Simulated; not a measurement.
# Simulated STM of Pd(110)-(1x2)-Co surface alloy, part 4 of 4

Aim: Tersoff-Hamann images and vacuum spectra of Pd(110)-(1x2)-Co surface alloy.

Plane-wave DFT, PBE, built-in PAW (the session's first sound run).

So far, work function, upper face (eV): step 2 (relaxation, PBE) 4.48; step 3 (band densities for the images, PBE) 4.45; step 4 (another functional: hamiltonian.xc = "rpbe") 4.27; step 5 (another functional: hamiltonian.xc = "lda") 4.85.

## (6) A changed input

This step: plane-wave DFT, PBE, built-in PAW; Tersoff-Hamann images.

A run with a changed input: it repeats the earlier run that gave the images with kpoints.mp_grid.grid from [8, 22, 1] to [2, 6, 1]; its output block differs too.

Contents of input.yaml:

```yaml
crystal:
  lattice:
    - [7.78, 0.0, 0.0]
    - [0.0, 2.7506453788, 0.0]
    - [0.0, 0.0, 22.8012907576]
  atoms:
    - { symbol: Pd, position: [0.0, 0.0, 0.3727859133] }
    - { symbol: Pd, position: [0.5, 0.0, 0.3727859133] }
    - { symbol: Pd, position: [0.25, 0.5, 0.4331036692] }
    - { symbol: Pd, position: [0.75, 0.5, 0.4331036692] }
    - { symbol: Pd, position: [0.0, 0.0, 0.4958346613] }
    - { symbol: Pd, position: [0.5, 0.0, 0.493846455] }
    - { symbol: Pd, position: [0.258339897, 0.5, 0.5621527026] }
    - { symbol: Pd, position: [0.741660103, 0.5, 0.5621527026] }
    - { symbol: Pd, position: [0.0, 0.0, 0.6153671153] }
    - { symbol: Co, position: [0.5, 0.0, 0.6044579996], spin: 2.0 }
magnetization:
  spin_polarized: true
kpoints:
  mp_grid: { grid: [2, 6, 1] }
hamiltonian:
  xc: pbe
scf:
  occupations: { method: fermi_dirac, width: 0.05 }
  convergence: { dr2_threshold: 1.0e-09 }
  n_extra_bands: 22
efield:
  axis: 3
  dipole_correction: true
  ramp_position: 0.97
  ramp_width: 0.06
output:
  band_densities: [{ e_range: [-1.0, 0] }, { e_range: [0, 1.0] }]
  write_potential: true
  write_density: true
  volumetric_format: npy
```

Command:

```sh
> dft run input.yaml --threads 8 --pin off --max-ram 12288MiB --backend cpu --events-out ev --progress --plain --runs-dir out
```

Numbers of over 12 decimals in the logs are rounded to 6 here.

What it wrote:

```text
[...]
Crystal: 10 atoms, lattice volume = 487.948 Å³
Basis set: ecut = 420 eV, 9571 PW (Γ)
Bands: 112, of which v1, the nominal top of the filled ones, is band 90 counted from 1 (89 counted from 0)
Symmetry: 4 space group operations
k-points: 8 of 12
[...]
Starting moments: Σ|m| = 2 μB on 1 of 10 sites
[...]
SCF iter   1: F=—  HF=-67885.393978 eV  |F-HF|=—  |Δ(HF+E_count)|=         —  Δρ=6.16e-2 (↑4.83e-2 ↓6.16e-2)  dr2=9.62e1  dr2_m=6.80e-1  M=1.734 μB ∫|m|=1.817 μB  β_m=1.00  ethr=3.10e-3  p=-0.000 e·Å  D=-1.82e-6 V/Å  ΔV_dip=0.00 eV  dr2_dipole=4.68e0  V_vac-E_F(+/−)=2.84/2.84 eV  ⟨swp⟩=8.4  Hψ=8080  notcnv=0  defer=31
[...]
SCF iter  21: F=-67877.360193 eV  HF=-67877.360193 eV  |F-HF|=1.16e-10  |Δ(HF+E_count)|=  1.75e-10  Δρ=1.20e-7 (↑5.91e-8 ↓1.20e-7)  dr2=5.30e-11  dr2_m=2.52e-11  M=5.129 μB ∫|m|=5.428 μB  ethr=1.00e-12  p=0.032 e·Å  D=1.20e-2 V/Å  ΔV_dip=-0.27 eV  dr2_dipole=2.68e-12  V_vac-E_F(+/−)=4.48/4.75 eV  ⟨swp⟩=15.8  Hψ=8635  notcnv=0
SCF 1 converged in 21 iterations: F = -67877.360193 eV  dr2 = 5.30e-11
[...]
SCF converged after 21 iterations
Magnetization: 5.1287 μB (92.0644 up, 86.9356 down)
Absolute magnetization: 5.4280 μB (∫|ρ↑−ρ↓|, with the PAW one-centre terms)
[...]
Per-site moments (μB) at R_I (Å): [(0.287005, 1.134641), (0.306416, 1.134641), (0.324881, 1.134641), (0.324881, 1.134641), (0.262162, 1.124266), (0.370786, 1.040360), (0.387045, 1.040026), (0.387045, 1.040026), (0.259878, 1.122378), (2.234449, 1.040026)]
Free energy (F): -67877.360193 eV
[...]
Internal energy: -67877.217279 eV  (E = F + TS)
E sigma→0 (E₀):  -67877.288736 eV
Entropy (-TS):   -0.142915 eV (-14.291 meV/atom)
Fermi energy:    2.569288 eV
Dipole field:    D = 0.012036 V/Å  (p = 0.032457 e·Å, saw-weighted, corrected)
Work function:   Φ+ = 4.4760 eV   Φ− = 4.7504 eV
[...]
--- Band table (eV; the first three rows and the last of 16) ---
  k-point 0 ↑: bands = [... 86 lower, 1.9775, 2.0308, 2.1125, 2.2737, 2.3217, 2.3762, 2.4296, 2.5375, ... 18 higher]
  k-point 1 ↑: bands = [... 86 lower, 1.7820, 1.8583, 1.9234, 2.1039, 2.2069, 2.4980, 2.5459, 2.8024, ... 18 higher]
  k-point 2 ↑: bands = [... 86 lower, 2.0363, 2.1505, 2.1565, 2.3578, 2.4297, 2.5059, 3.5642, 3.9108, ... 18 higher]
  k-point 7 ↓: bands = [... 86 lower, 2.8780, 2.9121, 2.9256, 3.2005, 4.7651, 5.0637, 5.1001, 5.2601, ... 18 higher]
--- Band densities, each state counted as filled ---
  window                                       electrons  max residual (eV)  cut levels
  e_range: [-1, 0]                 11.083333 + 11.166667             2.0e-6           0
  e_range: [0, 1]                    1.500000 + 6.583333             2.5e-4           0
```

The job ended after 27 s (8 threads of Arm Neoverse V2, shared host; peak memory 2.5 GiB; 3.3 min of CPU time).

```
                                                   quantity  this run  earlier run  difference
                             work function, upper face (eV)     4.476        4.454       0.022
                             work function, lower face (eV)     4.750        4.737       0.013
                              dipole along the normal (e·Å)   0.03246      0.03351     -0.0011
                                          total moment (μB)     5.129        5.331       -0.20
                               decay constant at -1 V (Å⁻¹)     1.255        1.248      0.0066
               corrugation at -1 V, setpoint from 2.5 Å (Å)    0.6615       0.6599      0.0016
corrugation at -1 V, setpoint from 2.5 Å, polarised tip (Å)    0.7221       0.7254     -0.0033
                               decay constant at +1 V (Å⁻¹)     1.048        1.043      0.0049
               corrugation at +1 V, setpoint from 2.5 Å (Å)    0.5505       0.5450      0.0055
```

What moves beyond 0.01 in its unit (for the dipole 0.5 % and 5e-5 e·Å, for corrugations under 0.1 Å a tenth of their size): total moment (-0.202 μB), dipole along the normal (-0.00105 e·Å), work function, upper face (+0.022 eV) and work function, lower face (+0.0131 eV).

The change shows in the results, which are not taken further.

## (7) The same run with other settings

Another changed input: it repeats the earlier run that gave the images with kpoints.mp_grid.grid from [8, 22, 1] to [6, 18, 1], scf.eigensolver.kind to davidson, basis.precision to f64 and basis.ecutwfc to 44.1 Ry; its output block differs too.

Changes to input.yaml since step 6:

```diff
@@ -19,3 +19,3 @@
 kpoints:
-  mp_grid: { grid: [2, 6, 1] }
+  mp_grid: { grid: [6, 18, 1] }
 hamiltonian:
@@ -26,2 +26,3 @@
   n_extra_bands: 22
+  eigensolver: { kind: davidson }
 efield:
@@ -36 +37,4 @@
   volumetric_format: npy
+basis:
+  precision: f64
+  ecutwfc: "44.1 Ry"
```

What it wrote:

```text
[...]
Crystal: 10 atoms, lattice volume = 487.948 Å³
Basis set: ecut = 600.011067 eV, 16355 PW (Γ)
Bands: 112, of which v1, the nominal top of the filled ones, is band 90 counted from 1 (89 counted from 0)
Symmetry: 4 space group operations
k-points: 40 of 108
[...]
Starting moments: Σ|m| = 2 μB on 1 of 10 sites
[...]
SCF iter  23: F=-67877.359034 eV  HF=-67877.359034 eV  |F-HF|=2.62e-10  |Δ(HF+E_count)|=  1.46e-10  Δρ=6.80e-8 (↑1.72e-8 ↓6.80e-8)  dr2=3.26e-11  dr2_m=5.15e-12  M=5.248 μB ∫|m|=5.591 μB  ethr=4.36e-12 (applied; sched 1.00e-12)  p=0.034 e·Å  D=1.25e-2 V/Å  ΔV_dip=-0.29 eV  dr2_dipole=3.26e-12  V_vac-E_F(+/−)=4.45/4.74 eV  ⟨swp⟩=2.0  Hψ=16359  notcnv=0
SCF 1 converged in 23 iterations: F = -67877.359034 eV  dr2 = 3.26e-11
[...]
SCF converged after 23 iterations
[...]
Magnetization: 5.2476 μB (92.1238 up, 86.8762 down)
Absolute magnetization: 5.5912 μB (∫|ρ↑−ρ↓|, with the PAW one-centre terms)
[...]
Per-site moments (μB) at R_I (Å): [(0.330387, 1.134641), (0.309176, 1.134641), (0.332983, 1.134641), (0.332983, 1.134641), (0.318746, 1.124266), (0.389494, 1.040360), (0.377041, 1.040026), (0.377041, 1.040026), (0.299365, 1.122378), (2.216283, 1.040026)]
Free energy (F): -67877.359034 eV
[...]
Internal energy: -67877.228158 eV  (E = F + TS)
E sigma→0 (E₀):  -67877.293596 eV
Entropy (-TS):   -0.130876 eV (-13.088 meV/atom)
Fermi energy:    2.589481 eV
Dipole field:    D = 0.012543 V/Å  (p = 0.033822 e·Å, saw-weighted, corrected)
Work function:   Φ+ = 4.4516 eV   Φ− = 4.7376 eV
[...]
--- Band table (eV; the first three rows and the last of 80) ---
  k-point 0 ↑: bands = [... 86 lower, 1.9847, 2.0281, 2.1115, 2.2761, 2.3076, 2.3901, 2.4402, 2.5484, ... 18 higher]
  k-point 1 ↑: bands = [... 86 lower, 1.9662, 2.0007, 2.0659, 2.2040, 2.2770, 2.3319, 2.3726, 2.4978, ... 18 higher]
  k-point 2 ↑: bands = [... 86 lower, 1.8868, 1.9442, 1.9544, 2.1480, 2.2862, 2.3310, 2.3419, 2.5523, ... 18 higher]
  k-point 39 ↓: bands = [... 86 lower, 2.9146, 2.9289, 2.9398, 3.1892, 4.7546, 5.0615, 5.0834, 5.2660, ... 18 higher]
--- Band densities, each state counted as filled ---
  window                                       electrons  max residual (eV)  cut levels
  e_range: [-1, 0]                 10.962963 + 11.074074             8.7e-6           0
  e_range: [0, 1]                    1.583333 + 6.583333             4.7e-4           0
```

Elapsed: 6.7 min, on 8 threads; peak memory 7.8 GiB; 53 min of CPU time.

```csv
quantity,this run,earlier run,difference
"work function, upper face (eV)",4.452,4.454,-0.0023
"work function, lower face (eV)",4.738,4.737,2.8e-4
dipole along the normal (e·Å),0.03382,0.03351,3.1e-4
total moment (μB),5.248,5.331,-0.083
decay constant at -1 V (Å⁻¹),1.248,1.248,-1.8e-4
"corrugation at -1 V, setpoint from 2.5 Å (Å)",0.6657,0.6599,0.0058
"corrugation at -1 V, setpoint from 2.5 Å, polarised tip (Å)",0.7322,0.7254,0.0068
decay constant at +1 V (Å⁻¹),1.044,1.043,2.3e-4
"corrugation at +1 V, setpoint from 2.5 Å (Å)",0.5417,0.5450,-0.0033
```

What moves beyond 0.01 in its unit (for the dipole 0.5 % and 5e-5 e·Å, for corrugations under 0.1 Å a tenth of their size): total moment (-0.0832 μB) and dipole along the normal (+0.000312 e·Å).

The change shows in the results, which are not taken further.

## (8) What came out

| Item | Value |
| --- | --- |
| work function | 4.45 eV |
| filled states, sample bias -0.3 V, setpoint the mean density at 2.5 Å | corrugation 0.79 Å, highest over Pd |
| filled states, sample bias -0.3 V, setpoint the mean density at 4 Å | corrugation 0.40 Å, highest over Pd |
| filled states, sample bias -1 V, setpoint the mean density at 2.5 Å | corrugation 0.66 Å, highest over Pd |
| filled states, sample bias -1 V, setpoint the mean density at 4 Å | corrugation 0.37 Å, highest over Pd |
| filled states, sample bias -2 V, setpoint the mean density at 2.5 Å | corrugation 0.57 Å, highest over Pd |
| filled states, sample bias -2 V, setpoint the mean density at 4 Å | corrugation 0.32 Å, highest over Pd |
| empty states, sample bias +0.3 V, setpoint the mean density at 2.5 Å | corrugation 0.65 Å, highest over Pd |
| empty states, sample bias +0.3 V, setpoint the mean density at 4 Å | corrugation 0.24 Å, highest over Pd |
| empty states, sample bias +1 V, setpoint the mean density at 2.5 Å | corrugation 0.54 Å, highest over Pd |
| empty states, sample bias +1 V, setpoint the mean density at 4 Å | corrugation 0.24 Å, highest over Pd |
| empty states, sample bias +2 V, setpoint the mean density at 2.5 Å | corrugation 0.52 Å, highest over Pd |
| empty states, sample bias +2 V, setpoint the mean density at 4 Å | corrugation 0.26 Å, highest over Pd |

The bright spots lie over Pd in the filled states and over Pd in the empty states, with corrugations from 0.24 to 0.79 Å. Between 3 and 5 Å the density falls as exp(−2κz) with κ from 1.04 to 1.28 Å⁻¹, so the current drops by a factor of 8.0 to 13 per ångström. A spin-polarised tip changes the corrugation; over all biases run the largest change is from 0.65 to 0.58 Å. The Tersoff-Hamann model takes an s-wave tip and leaves out forces between tip and sample. Images nearer than 3 Å are at the edge of what it can describe. The in-plane cell was held at the value typed in, not relaxed. The magnetic order is the one reached from the typed start; other orders were not compared. Spin-orbit coupling is left out, which matters for the bands of elements this heavy.

[Logs are printed without paths, hosts, clocks, repeated set-up lines and the standing remarks that a program may print on its own settings, such as how far it seeks lower states.]

[Hosts, paths, dates, database ids (printed as entryN), source tags and the programs' standing remarks are cut or masked in the printed files.]
